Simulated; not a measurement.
# InTe monolayer: optical mode 5 A2'' against strain, fitted and tested on a withheld row

System: InTe monolayer, 2 In and 2 Te in the cell. From the study “InTe monolayer under biaxial strain in the plane of the sheet”.

Method: DFT PBE, scalar-relativistic, plane waves, PAW; PAW set soft_1. Settings shared by all rows: cutoff 420 eV, 9×9×1 k-mesh. These are harmonic frequencies at zero temperature: anharmonic shifts, linewidths and thermal expansion are left out. Spin-orbit coupling is left out, which can matter for the heavy elements here. The starting cell was built on a prototype and not taken from a measurement. Only the zone centre was solved, so an instability at another wavevector cannot show here. In a sheet the LO-TO splitting vanishes at the zone centre, so no such term is missing here.

Optical modes are counted from below at rest and tracked from member to member by their patterns, and modes that stay within 0.3 cm⁻¹ of each other stand once; labels, where given, are those at rest; the cell is clamped and the atoms are relaxed.

Results; the value marked ? is withheld:

| strain (%) | optical mode 5 A2'' (cm⁻¹) |
| --- | --- |
| -3 | 162.58 |
| -2 | 159.32 |
| -1 | 156.03 |
| 0 | 152.68 |
| 1 | 149.26 |
| 2 | 145.73 |
| 3 | 142.03 |
| 4 | ? |
| 5 | 133.95 |

Choose a law, fit it, and give the withheld optical mode 5 A2'' (strain = 4 %).

**Law.** A mode that keeps its pattern shifts smoothly with strain, linearly at first; a cubic holds the slope and its change. In symbols, ω = c0 + c1 x + c2 x² + c3 x³, x in %, with optical mode 5 A2'' in cm⁻¹.

**Fit.** Least squares on 8 rows gives c0 = 152.69, c1 = -3.369, c2 = -0.042908 and c3 = -0.0065537.

| strain (%) | computed | fit | computed − fit |
| --- | --- | --- | --- |
| -3 | 162.58 | 162.588 | -0.008 |
| -2 | 159.32 | 159.309 | 0.011 |
| -1 | 156.03 | 156.023 | 0.007 |
| 0 | 152.68 | 152.690 | -0.010 |
| 1 | 149.26 | 149.272 | -0.012 |
| 2 | 145.73 | 145.728 | 0.002 |
| 3 | 142.03 | 142.020 | 0.010 |
| 5 | 133.95 | 133.953 | -0.003 |

At zero strain the mode shifts by -3.37 cm⁻¹, or -2.21 %, for each percent of strain.

**Prediction.** At strain = 4 % the law predicts 138.108 cm⁻¹. The computed value is 138.12 cm⁻¹, 0.012 above the prediction (under 0.1 % of it). The row lies between fitted rows, so this is an interpolation. The miss is 1.4 times the rms residual of the fit, 0.009.

Measured cost of this study's runs, whether or not they are used above (PBE, InTe, 4 atoms, k-mesh 9×9×1, cutoff 420 eV), all on 4 threads of Intel Xeon Platinum 8488C (Sapphire Rapids), shared host:

| run | runs | wall time |
| --- | --- | --- |
| cell relaxation | 2 | 13 to 34 s each |
| DFPT phonons | 9 | 88 to 99 s each |
| relaxation of atoms | 8 | 16 to 23 s each |

[Hosts, paths, dates, database ids (printed as entryN), source tags and the programs' standing remarks are cut or masked in the printed files.]
